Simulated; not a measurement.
# OH on Li(100): change of the work function, part 2 of 5

Wanted: Δφ(θ) for OH/Li(100), starting from the hollow site.

Plane-wave DFT, PBE, built-in PAW (the session's first sound run).

So far, work function, upper face (eV): step 2 (the clean slab) 2.94.

## (3) The covered slab, k-mesh 3×3×1, coverage 0.111 ML

System of this step: OH/Li(100). The cell holds 47 atoms: 45 Li, 1 O and 1 H. Its edges and angles: a = 10.470 Å, b = 10.470 Å, c = 26.214 Å, α = 90.0°, β = 90.0°, γ = 90.0°. Vacuum lies along c.

The clean slab as it ended is repeated in the plane and the adsorbate is set on one face; the cell's size fixes the coverage, and the k-mesh shrinks with it to keep the sampling density about even. Adsorbate and upper layers relax, since the dipole depends on the height.

Input file input.yaml:

```yaml
crystal:
  lattice:
    - [10.47, 0.0, 0.0]
    - [0.0, 10.47, 0.0]
    - [0.0, 0.0, 26.2144684296]
  atoms:
    - { symbol: Li, position: [0.0, 0.0, 0.3433218577] }
    - { symbol: Li, position: [0.1666666667, 0.1666666667, 0.4098881512] }
    - { symbol: Li, position: [0.0, 0.0, 0.471632473] }
    - { symbol: Li, position: [0.1666666667, 0.1666666667, 0.5333966641] }
    - { symbol: Li, position: [0.0, 0.0, 0.6002207701] }
    - { symbol: Li, position: [0.0, 0.3333333333, 0.3433218577] }
    - { symbol: Li, position: [0.1666666667, 0.5, 0.4098881512] }
    - { symbol: Li, position: [0.0, 0.3333333333, 0.471632473] }
    - { symbol: Li, position: [0.1666666667, 0.5, 0.5333966641] }
    - { symbol: Li, position: [0.0, 0.3333333333, 0.6002207701] }
    - { symbol: Li, position: [0.0, 0.6666666667, 0.3433218577] }
    - { symbol: Li, position: [0.1666666667, 0.8333333333, 0.4098881512] }
    - { symbol: Li, position: [0.0, 0.6666666667, 0.471632473] }
    - { symbol: Li, position: [0.1666666667, 0.8333333333, 0.5333966641] }
    - { symbol: Li, position: [0.0, 0.6666666667, 0.6002207701] }
    - { symbol: Li, position: [0.3333333333, 0.0, 0.3433218577] }
    - { symbol: Li, position: [0.5, 0.1666666667, 0.4098881512] }
    - { symbol: Li, position: [0.3333333333, 0.0, 0.471632473] }
    - { symbol: Li, position: [0.5, 0.1666666667, 0.5333966641] }
    - { symbol: Li, position: [0.3333333333, 0.0, 0.6002207701] }
    - { symbol: Li, position: [0.3333333333, 0.3333333333, 0.3433218577] }
    - { symbol: Li, position: [0.5, 0.5, 0.4098881512] }
    - { symbol: Li, position: [0.3333333333, 0.3333333333, 0.471632473] }
    - { symbol: Li, position: [0.5, 0.5, 0.5333966641] }
    - { symbol: Li, position: [0.3333333333, 0.3333333333, 0.6002207701] }
    - { symbol: Li, position: [0.3333333333, 0.6666666667, 0.3433218577] }
    - { symbol: Li, position: [0.5, 0.8333333333, 0.4098881512] }
    - { symbol: Li, position: [0.3333333333, 0.6666666667, 0.471632473] }
    - { symbol: Li, position: [0.5, 0.8333333333, 0.5333966641] }
    - { symbol: Li, position: [0.3333333333, 0.6666666667, 0.6002207701] }
    - { symbol: Li, position: [0.6666666667, 0.0, 0.3433218577] }
    - { symbol: Li, position: [0.8333333333, 0.1666666667, 0.4098881512] }
    - { symbol: Li, position: [0.6666666667, 0.0, 0.471632473] }
    - { symbol: Li, position: [0.8333333333, 0.1666666667, 0.5333966641] }
    - { symbol: Li, position: [0.6666666667, 0.0, 0.6002207701] }
    - { symbol: Li, position: [0.6666666667, 0.3333333333, 0.3433218577] }
    - { symbol: Li, position: [0.8333333333, 0.5, 0.4098881512] }
    - { symbol: Li, position: [0.6666666667, 0.3333333333, 0.471632473] }
    - { symbol: Li, position: [0.8333333333, 0.5, 0.5333966641] }
    - { symbol: Li, position: [0.6666666667, 0.3333333333, 0.6002207701] }
    - { symbol: Li, position: [0.6666666667, 0.6666666667, 0.3433218577] }
    - { symbol: Li, position: [0.8333333333, 0.8333333333, 0.4098881512] }
    - { symbol: Li, position: [0.6666666667, 0.6666666667, 0.471632473] }
    - { symbol: Li, position: [0.8333333333, 0.8333333333, 0.5333966641] }
    - { symbol: Li, position: [0.6666666667, 0.6666666667, 0.6002207701] }
    - { symbol: O, position: [0.1666666667, 0.1666666667, 0.6192942067] }
    - { symbol: H, position: [0.1666666667, 0.1666666667, 0.6566781423] }
kpoints:
  mp_grid: { grid: [3, 3, 1] }
hamiltonian:
  xc: pbe
scf:
  occupations: { method: fermi_dirac, width: 0.1 }
  convergence: { dr2_threshold: 1.0e-08 }
efield:
  axis: 3
  dipole_correction: true
  ramp_position: 0.97
  ramp_width: 0.06
relax:
  f_tol: 0.02
  max_steps: 60
  constraints:
    - { sites: [0, 1, 5, 6, 10, 11, 15, 16, 20, 21, 25, 26, 30, 31, 35, 36, 40, 41] }
output:
  bader: true
  write_potential: true
  write_density: true
  volumetric_format: npy
```

The run is started by

```
dft run input.yaml --threads 4 --pin off --max-ram 6144MiB --backend cpu --events-out ev --progress --plain --runs-dir out
```

Numbers of over 12 decimals in the logs are rounded to 6 here.

What it wrote:

```text
[...]
Crystal: 47 atoms, lattice volume = 2873.654 Å³
Basis set: ecut = 420 eV, 56203 PW (Γ), exchange–correlation on 144×144×360 points (8 copies of the dense FFT grid, shifted against one another)
Bands: 118, of which v1, the nominal top of the filled ones, is band 71 counted from 1 (70 counted from 0)
Symmetry: 8 space group operations
[...]
k-points: 3 of 9
[...]
SCF iter   1: F=—  HF=-9789.734128 eV  |F-HF|=—  |Δ(HF+E_count)|=         —  Δρ=9.54e-4  dr2=5.59e-1  ethr=1.77e-3  p=0.025 e·Å  D=1.58e-3 V/Å  ΔV_dip=-0.04 eV  dr2_dipole=2.01e-1  V_vac-E_F(+/−)=2.81/2.85 eV  ⟨swp⟩=14.7  Hψ=2497  notcnv=0  defer=12
[...]
SCF iter   8: F=-9789.701908 eV  HF=-9789.701908 eV  |F-HF|=1.14e-8  |Δ(HF+E_count)|=   9.58e-8  Δρ=2.82e-7  dr2=6.21e-9  ethr=7.04e-12  p=0.101 e·Å  D=6.38e-3 V/Å  ΔV_dip=-0.17 eV  dr2_dipole=4.38e-11  V_vac-E_F(+/−)=2.78/2.95 eV  ⟨swp⟩=9.0  Hψ=1600  notcnv=0
SCF 1 converged in 8 iterations: F = -9789.701908 eV  dr2 = 6.21e-9
[...]
relax step   1: F+E_penalty+E_count = -9789.70190782 eV  Δ(F+E_penalty+E_count) = +0.000e0 eV  max|allowed force component| = 6.259e-1 eV/Å  Δτ_max = 0.0000 Å  (8 SCF iters, accepted)
[...]
SCF iter   8: F=-9790.108413 eV  HF=-9790.108413 eV  |F-HF|=1.48e-8  |Δ(HF+E_count)|=   1.08e-7  Δρ=2.94e-7  dr2=6.98e-9  ethr=7.04e-12  p=0.131 e·Å  D=8.26e-3 V/Å  ΔV_dip=-0.22 eV  dr2_dipole=1.94e-10  V_vac-E_F(+/−)=2.73/2.95 eV  ⟨swp⟩=7.3  Hψ=1709  notcnv=0
SCF 2 converged in 8 iterations: F = -9790.108413 eV  dr2 = 6.98e-9
[...]
relax step   2: F+E_penalty+E_count = -9790.10841348 eV  Δ(F+E_penalty+E_count) = -4.065e-1 eV  max|allowed force component| = 4.143e-1 eV/Å  Δτ_max = 0.1940 Å  (8 SCF iters, accepted)
SCF iter   1: F=—  HF=-9790.374152 eV  |F-HF|=—  |Δ(HF+E_count)|=         —  Δρ=4.38e-3  dr2=5.85e-1  ethr=1.46e-3  p=0.131 e·Å  D=8.26e-3 V/Å  ΔV_dip=-0.22 eV  dr2_dipole=5.85e-3  V_vac-E_F(+/−)=2.72/2.94 eV  ⟨swp⟩=4.7  Hψ=1111  notcnv=0  defer=13
[...]
SCF iter   9: F=-9790.256545 eV  HF=-9790.256545 eV  |F-HF|=9.09e-10  |Δ(HF+E_count)|=   3.17e-8  Δρ=1.35e-7  dr2=6.14e-10  ethr=7.04e-12  p=0.121 e·Å  D=7.61e-3 V/Å  ΔV_dip=-0.20 eV  dr2_dipole=4.53e-11  V_vac-E_F(+/−)=2.75/2.95 eV  ⟨swp⟩=8.3  Hψ=1595  notcnv=0
SCF 3 converged in 9 iterations: F = -9790.256545 eV  dr2 = 6.14e-10
[...]
relax step   3: F+E_penalty+E_count = -9790.25654501 eV  Δ(F+E_penalty+E_count) = -1.481e-1 eV  max|allowed force component| = 2.503e-1 eV/Å  Δτ_max = 0.1949 Å  (9 SCF iters, accepted)
[...]
relax step   4: F+E_penalty+E_count = -9790.28479486 eV  Δ(F+E_penalty+E_count) = -2.825e-2 eV  max|allowed force component| = 7.812e-2 eV/Å  Δτ_max = 0.0867 Å  (8 SCF iters, accepted)
[...]
relax step   5: F+E_penalty+E_count = -9790.29081764 eV  Δ(F+E_penalty+E_count) = -6.023e-3 eV  max|allowed force component| = 3.369e-2 eV/Å  Δτ_max = 0.0463 Å  (7 SCF iters, accepted)
[...]
relax step   6: F+E_penalty+E_count = -9790.29235229 eV  Δ(F+E_penalty+E_count) = -1.535e-3 eV  max|allowed force component| = 2.308e-2 eV/Å  Δτ_max = 0.0239 Å  (7 SCF iters, accepted)
SCF iter   1: F=—  HF=-9790.293317 eV  |F-HF|=—  |Δ(HF+E_count)|=         —  Δρ=2.38e-4  dr2=1.14e-3  ethr=6.65e-6  p=0.122 e·Å  D=7.68e-3 V/Å  ΔV_dip=-0.20 eV  dr2_dipole=1.26e-5  V_vac-E_F(+/−)=2.75/2.95 eV  ⟨swp⟩=3.0  Hψ=623  notcnv=0  defer=17
[...]
SCF iter   6: F=-9790.292579 eV  HF=-9790.292579 eV  |F-HF|=7.40e-9  |Δ(HF+E_count)|=   8.32e-8  Δρ=2.83e-7  dr2=8.57e-9  ethr=7.04e-12  p=0.123 e·Å  D=7.74e-3 V/Å  ΔV_dip=-0.20 eV  dr2_dipole=1.18e-9  V_vac-E_F(+/−)=2.74/2.95 eV  ⟨swp⟩=6.7  Hψ=1706  notcnv=0
SCF 7 converged in 6 iterations: F = -9790.292579 eV  dr2 = 8.57e-9
[...]
relax step   7: F+E_penalty+E_count = -9790.29257882 eV  Δ(F+E_penalty+E_count) = -2.265e-4 eV  max|allowed force component| = 7.036e-3 eV/Å  Δτ_max = 0.0102 Å  (6 SCF iters, accepted)
NSCF: frozen V_eff on 3 k-points
[...]
SCF converged after 6 iterations
Free energy (F): -9790.292579 eV
[...]
Internal energy: -9789.584259 eV  (E = F + TS)
E sigma→0 (E₀):  -9789.938419 eV
Entropy (-TS):   -0.708320 eV (-15.071 meV/atom)
Fermi energy:    -1.477117 eV
Dipole field:    D = 0.007750 V/Å  (p = 0.123074 e·Å, saw-weighted, corrected)
Work function:   Φ+ = 2.7439 eV   Φ− = 2.9470 eV
[...]
--- Forces (eV/Å), atoms counted from 1 ---
  atom   1  Li    -0.00729714    -0.00729714     0.00840454
  atom   2  Li    -0.00000000    -0.00000000    -0.02216625
  atom   3  Li    -0.00004728    -0.00004728     0.00042982
  atom   4  Li    -0.00000000    -0.00000000    -0.00703628
  atom   5  Li    -0.00118584    -0.00118584     0.00170850
  atom   6  Li    -0.00729714     0.00729714     0.00840454
  atom   7  Li     0.00000000     0.04055915     0.00082467
  atom   8  Li    -0.00004728     0.00004728     0.00042982
  atom   9  Li     0.00000000    -0.00006554    -0.00006593
  atom  10  Li    -0.00118584     0.00118584     0.00170850
  atom  11  Li     0.00292214     0.00000000    -0.01670317
  atom  12  Li     0.00000000    -0.04055915     0.00082467
  atom  13  Li    -0.00045629     0.00000000    -0.00000560
  atom  14  Li     0.00000000     0.00006554    -0.00006593
  atom  15  Li     0.00072168     0.00000000     0.00001419
  atom  16  Li     0.00729714    -0.00729714     0.00840454
  atom  17  Li     0.04055915     0.00000000     0.00082467
  atom  18  Li     0.00004728    -0.00004728     0.00042982
  atom  19  Li    -0.00006554     0.00000000    -0.00006593
  atom  20  Li     0.00118584    -0.00118584     0.00170850
  atom  21  Li     0.00729714     0.00729714     0.00840454
  atom  22  Li     0.01320671     0.01320671     0.00576105
  atom  23  Li     0.00004728     0.00004728     0.00042982
  atom  24  Li    -0.00022693    -0.00022693     0.00029710
  atom  25  Li     0.00118584     0.00118584     0.00170850
  atom  26  Li    -0.00292214     0.00000000    -0.01670317
  atom  27  Li     0.01320671    -0.01320671     0.00576105
  atom  28  Li     0.00045629     0.00000000    -0.00000560
  atom  29  Li    -0.00022693     0.00022693     0.00029710
  atom  30  Li    -0.00072168     0.00000000     0.00001419
  atom  31  Li    -0.00000000     0.00292214    -0.01670317
  atom  32  Li    -0.04055915     0.00000000     0.00082467
  atom  33  Li     0.00000000    -0.00045629    -0.00000560
  atom  34  Li     0.00006554     0.00000000    -0.00006593
  atom  35  Li     0.00000000     0.00072168     0.00001419
  atom  36  Li    -0.00000000    -0.00292214    -0.01670317
  atom  37  Li    -0.01320671     0.01320671     0.00576105
  atom  38  Li     0.00000000     0.00045629    -0.00000560
  atom  39  Li     0.00022693    -0.00022693     0.00029710
  atom  40  Li     0.00000000    -0.00072168     0.00001419
  atom  41  Li     0.00000000     0.00000000     0.02390469
  atom  42  Li    -0.01320671    -0.01320671     0.00576105
  atom  43  Li     0.00000000     0.00000000     0.00020347
  atom  44  Li     0.00022693     0.00022693     0.00029710
  atom  45  Li     0.00000000    -0.00000000     0.00023918
  atom  46  O      0.00000000     0.00000000     0.00362094
  atom  47  H     -0.00000000     0.00000000    -0.00141809
  max |Σ_I F_I| component: 8.29e-6 eV/Å
--- Band table (eV) ---
  k-point 0: bands = [... 67 lower, -1.8385, -1.7866, -1.7358, -1.7358, -1.4935, -1.4299, -0.7501, -0.7096, ... 43 higher]
  k-point 1: bands = [... 67 lower, -1.8839, -1.6064, -1.5576, -1.3466, -1.2586, -1.2285, -1.2124, -1.1344, ... 43 higher]
  k-point 2: bands = [... 67 lower, -1.7908, -1.7428, -1.6676, -1.5939, -1.4935, -1.4531, -1.3630, -1.2194, ... 43 higher]
--- Relaxed structure (7 steps of the walk, 7 accepted, 0 SCFs on fresh bases) ---
  F+E_penalty+E_count = -9790.29257882 eV   max|allowed force component| = 7.036e-3 eV/Å
  atoms:
    - { symbol: Li, position: [1.6666660959142907e-11, 1.6666660959142907e-11, 0.3433218577] }
    - { symbol: Li, position: [0.166667, 0.166667, 0.4098881512] }
    - { symbol: Li, position: [0.00153004, 0.00153004, 0.470919] }
    - { symbol: Li, position: [0.166667, 0.166667, 0.531507] }
    - { symbol: Li, position: [0.026661, 0.026661, 0.599077] }
    - { symbol: Li, position: [1.6666660959142907e-11, 0.333333, 0.3433218577] }
    - { symbol: Li, position: [0.166667, 0.500000, 0.4098881512] }
    - { symbol: Li, position: [0.00153004, 0.331803, 0.470919] }
    - { symbol: Li, position: [0.166667, 0.504365, 0.531830] }
    - { symbol: Li, position: [0.026661, 0.306672, 0.599077] }
    - { symbol: Li, position: [1.6666660959142907e-11, 0.666667, 0.3433218577] }
    - { symbol: Li, position: [0.166667, 0.833333, 0.4098881512] }
    - { symbol: Li, position: [-0.00549162, 0.666667, 0.471528] }
    - { symbol: Li, position: [0.166667, 0.828969, 0.531830] }
    - { symbol: Li, position: [0.00439525, 0.666667, 0.601476] }
    - { symbol: Li, position: [0.333333, 1.6666660959142907e-11, 0.3433218577] }
    - { symbol: Li, position: [0.500000, 0.166667, 0.4098881512] }
    - { symbol: Li, position: [0.331803, 0.00153004, 0.470919] }
    - { symbol: Li, position: [0.504365, 0.166667, 0.531830] }
    - { symbol: Li, position: [0.306672, 0.026661, 0.599077] }
    - { symbol: Li, position: [0.333333, 0.333333, 0.3433218577] }
    - { symbol: Li, position: [0.500000, 0.500000, 0.4098881512] }
    - { symbol: Li, position: [0.331803, 0.331803, 0.470919] }
    - { symbol: Li, position: [0.488019, 0.488019, 0.537244] }
    - { symbol: Li, position: [0.306672, 0.306672, 0.599077] }
    - { symbol: Li, position: [0.333333, 0.666667, 0.3433218577] }
    - { symbol: Li, position: [0.500000, 0.833333, 0.4098881512] }
    - { symbol: Li, position: [0.338825, 0.666667, 0.471528] }
    - { symbol: Li, position: [0.488019, 0.845315, 0.537244] }
    - { symbol: Li, position: [0.328938, 0.666667, 0.601476] }
    - { symbol: Li, position: [0.666667, 1.6666660959142907e-11, 0.3433218577] }
    - { symbol: Li, position: [0.833333, 0.166667, 0.4098881512] }
    - { symbol: Li, position: [0.666667, -0.00549162, 0.471528] }
    - { symbol: Li, position: [0.828969, 0.166667, 0.531830] }
    - { symbol: Li, position: [0.666667, 0.00439525, 0.601476] }
    - { symbol: Li, position: [0.666667, 0.333333, 0.3433218577] }
    - { symbol: Li, position: [0.833333, 0.500000, 0.4098881512] }
    - { symbol: Li, position: [0.666667, 0.338825, 0.471528] }
    - { symbol: Li, position: [0.845315, 0.488019, 0.537244] }
    - { symbol: Li, position: [0.666667, 0.328938, 0.601476] }
    - { symbol: Li, position: [0.666667, 0.666667, 0.3433218577] }
    - { symbol: Li, position: [0.833333, 0.833333, 0.4098881512] }
    - { symbol: Li, position: [0.666667, 0.666667, 0.478340] }
    - { symbol: Li, position: [0.845315, 0.845315, 0.537244] }
    - { symbol: Li, position: [0.666667, 0.666667, 0.596889] }
    - { symbol: O, position: [0.166667, 0.166667, 0.612136] }
    - { symbol: H, position: [0.166667, 0.166667, 0.649481] }
--- Bader charges: 47 sites ---
  site symbol  charge [e]  shift [e] shared [e]
     0     Li      0.7685     0.0031     0.0025
     1     Li      0.7793     0.0004     0.0021
     2     Li      0.7912     0.0004     0.0016
     3     Li      0.8052     0.0000     0.1958
     4     Li      0.7948     0.0002     0.1091
     5     Li      0.7685     0.0031     0.0025
     6     Li      0.7798     0.0004     0.0003
     7     Li      0.7912     0.0004     0.0016
     8     Li      0.7750     0.0004    -0.0222
     9     Li      0.7948     0.0002     0.1091
    10     Li      0.7663     0.0033    -0.0184
    11     Li      0.7798     0.0004     0.0003
    12     Li      0.7908     0.0005     0.0101
    13     Li      0.7750     0.0004    -0.0222
    14     Li      0.7654     0.0056     0.0804
    15     Li      0.7685     0.0031     0.0025
    16     Li      0.7798     0.0004     0.0003
    17     Li      0.7912     0.0004     0.0016
    18     Li      0.7750     0.0004    -0.0221
    19     Li      0.7948     0.0002     0.1091
    20     Li      0.7685     0.0031     0.0025
    21     Li      0.7785     0.0005    -0.0061
    22     Li      0.7912     0.0004     0.0016
    23     Li      0.7773     0.0005     0.0834
    24     Li      0.7948     0.0002     0.1091
    25     Li      0.7663     0.0033    -0.0184
    26     Li      0.7785     0.0005    -0.0061
    27     Li      0.7908     0.0005     0.0101
    28     Li      0.7773     0.0005     0.0834
    29     Li      0.7654     0.0056     0.0804
    30     Li      0.7663     0.0033    -0.0184
    31     Li      0.7798     0.0004     0.0003
    32     Li      0.7908     0.0005     0.0101
    33     Li      0.7750     0.0004    -0.0222
    34     Li      0.7654     0.0056     0.0804
    35     Li      0.7663     0.0033    -0.0184
    36     Li      0.7785     0.0005    -0.0061
    37     Li      0.7908     0.0005     0.0101
    38     Li      0.7773     0.0005     0.0834
    39     Li      0.7654     0.0056     0.0804
    40     Li      0.7682     0.0029     0.0122
    41     Li      0.7785     0.0005    -0.0061
    42     Li      0.7989     0.0004     0.0483
    43     Li      0.7773     0.0005     0.0834
    44     Li      0.7540     0.0051    -0.0472
    45      O     -1.6576     0.0004    -1.6603
    46      H      0.5056     0.0011     0.4868
  maxima off the nuclei: 52, with 33.9041 electrons
  on the straight line to a nucleus their density falls by 9.0e-4 to 5.0e-2 of itself; PAW files or a low cutoff
  can make one that falls by little (a run on other files and one at a higher cutoff tell): if they did, read the shared
  charge, to which what the maxima have on the atom's side is counted
  estimated error of the sums over rays = 1.0e-3 e
```

The job ended after 11 min (4 threads of Arm Neoverse V1, shared host; peak memory 4.6 GiB).

The steps of the relaxation:

```tsv
step	energy less that of the first step (eV)	largest force component (eV/Å)
1	0.0000	0.6259
2	-0.4065	0.4143
3	-0.5546	0.2503
4	-0.5829	0.0781
5	-0.5889	0.0337
6	-0.5904	0.0231
7	-0.5907	0.0070
```

The run keeps the 8 symmetry operations that it works with, so distortions that break them were not tested.

The atoms that moved most (Å):

```tsv
atom	dx	dy	dz	length
Li25	-0.279	-0.279	-0.030	0.396
Li20	-0.279	0.279	-0.030	0.396
Li10	0.279	-0.279	-0.030	0.396
Li5	0.279	0.279	-0.030	0.396
Li24	-0.125	-0.125	0.101	0.204
Li29	-0.125	0.125	0.101	0.204
Li39	0.125	-0.125	0.101	0.204
Li44	0.125	0.125	0.101	0.204
```

Numbers from this step:

```yaml
energy_at_zero_smearing: -9789.9384 eV
work_function_upper_face: 2.744 eV
work_function_lower_face: 2.947 eV
dipole_along_the_normal: 0.1231 e·Å
step_between_the_vacuum_levels: -0.2032 eV
```

Running mean over 1.745 Å of the planar mean; the ramp of the sawtooth is left out. Table of electron's electrostatic potential energy less the Fermi level by z:

```tsv
z (Å)	electron's electrostatic potential energy less the Fermi level (eV)
3.5	2.95
4.0	2.95
4.5	2.94
5.0	2.94
5.5	2.92
6.0	2.89
6.5	2.80
7.0	2.58
7.5	2.10
8.0	1.01
8.5	-0.268
9.0	-0.770
9.5	-0.779
10.0	-0.677
10.5	-0.635
11.0	-0.725
11.5	-0.875
12.0	-0.771
12.5	-0.703
13.0	-0.830
13.5	-0.797
14.0	-0.680
14.5	-0.729
15.0	-0.924
15.5	-1.10
16.0	-0.957
16.5	-0.0408
17.0	1.34
17.5	2.12
18.0	2.47
18.5	2.64
19.0	2.70
19.5	2.73
20.0	2.74
20.5	2.74
21.0	2.74
21.5	2.74
22.0	2.74
22.5	2.74
23.0	2.74
```

The relaxation took 7 steps and lowered the energy by 0.59 eV; the largest force on the free atoms ends at 0.0070 eV/Å.

The covered face has 2.74 eV, -0.19 eV against the clean one; the bare back face has moved by +0.01 eV, a measure of how thin the slab is.

[end of part 2 of 5]

[Logs are printed without paths, hosts, clocks, repeated set-up lines and the standing remarks that a program may print on its own settings, such as how far it seeks lower states.]

[Hosts, paths, dates, database ids (printed as entryN), source tags and the programs' standing remarks are cut or masked in the printed files.]

[Maps of the electrostatic potential energy from the program leave out the sawtooth potential of an applied field or a dipole correction, so their vacuum need not be flat; planar profiles and work functions include it.]
